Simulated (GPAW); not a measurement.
Entries from a set of simulations; values are calculated unless marked as measured.

```json
{"subject": "Screening of a field by 1T-CrTe2 monolayer", "lattice_ang": [[3.6796, 0.0, 0.0], [-1.8398, 3.1867, 0.0], [0.0, 0.0, 19.3371]], "atoms": [["Te", 0.6667, 0.3333, 0.4137], ["Cr", 0.0, 1.0, 0.5], ["Te", 0.3333, 0.6667, 0.5863]], "method": "GPAW, PAW setups; slab in vacuum (and 2 further levels or steps)", "program": "GPAW 26.7.0", "settings_of_one_run": "mode pw, cutoff 400 eV, PBE, k mesh (9, 9), fermi-dirac smearing, smearing width 0.05 eV, nbands 160, dipole on, probe 5.8 Å, vac 8 Å, collinear spin, starting moments 0 3 0 μB", "cost": "10 runs, 29 min in all on 1 thread of AMD EPYC 7R13 (Zen 3), shared host (the runs of this entry)", "notes": "One magnetic start was tried; another order may lie lower. The layer’s cell and atoms come from the relaxation; spin-orbit coupling and temperature are left out.", "results": {"work_function_both_faces": "5.13 eV", "dipole_along_the_normal": "-6.6e-4 e Å, near the numerical noise", "induced_dipole_per_field": "0.392 e Å per V/Å", "out_of_plane_polarisability_per_area_alpha_eps_0_a": "6.05 Å"}}
```

[Logs are printed without paths, hosts, clocks, repeated set-up lines and the standing remarks that a program may print on its own settings, such as how far it seeks lower states.]

[Hosts, paths, dates, database ids (printed as entryN), source tags and the programs' standing remarks are cut or masked in the printed files.]
